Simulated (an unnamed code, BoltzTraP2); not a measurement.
## Carriers in CsCuI2 (invented, CuAu-ordered zincblende type): cost of one run

unnamed code; DFT PBE, scalar-relativistic, plane waves, PAW. The cell holds 4 atoms.

The input, input.yaml:

```yaml
crystal:
  lattice:
    - [5.32356, 0.0, 0.0]
    - [0.0, 5.32356, 0.0]
    - [0.0, 0.0, 7.52865]
  atoms:
    - { symbol: Cs, position: [0.0, 0.0, 0.0] }
    - { symbol: Cu, position: [0.5, 0.5, 0.5] }
    - { symbol: I, position: [0.0, 0.5, 0.25] }
    - { symbol: I, position: [0.5, 0.0, 0.75] }
kpoints:
  mp_grid: { grid: [4, 4, 4] }
hamiltonian:
  xc: pbe
scf:
  occupations: { method: gaussian, width: 0.1 }
output:
  forces: true
  stress: true
  eigenvalues: true
relax:
  adjacent_minimum: "off"
  f_tol: 0.05
  max_steps: 80
  cell: { stress_tol: 0.5 }
```

Started as:

```console
$ dft run input.yaml --threads 2 --pin off --max-ram 5120MiB --backend cpu --events-out ev --progress --plain --runs-dir out
```

The cutoff in use is 420 eV. For reference, a run of the same kind (4 atoms, 30 k-points, 38 bands and 3,619 plane waves; 32 SCF cycles) took 60 s and 0.63 GiB on the same hardware.

Q: Estimate wall time and peak memory on 2 threads of Intel Xeon Platinum 8259CL at 2.50GHz (Skylake/Cascade Lake), shared host.

At two electrons a band, the 62 electrons need 31 bands, and 7 more are carried. Symmetry cuts the 4×4×4 mesh from 64 to 18 points. The run has 18 k-points, 38 bands and 3,639 plane waves. Taking the work of a cycle as k-points × spins × bands × plane waves, that is 0.6 times the reference, or 36 s at the reference's 32 cycles. The run needed 77 SCF cycles over 11 ionic steps, which makes it about 86 s. One copy of the wavefunctions takes 0.037 GiB at 16 bytes a coefficient, against 0.061 GiB in the reference; grids, projectors and work arrays come on top. Measured: about 1.7 min, with a peak of 0.59 GiB. The estimate holds within 25 %.

[Launcher and loader lines and one remark on files are left out of these logs.]

[Logs are printed without paths, hosts, clocks, repeated set-up lines and the standing remarks that a program may print on its own settings, such as how far it seeks lower states.]

[Hosts, paths, dates, database ids (printed as entryN), source tags and the programs' standing remarks are cut or masked in the printed files.]
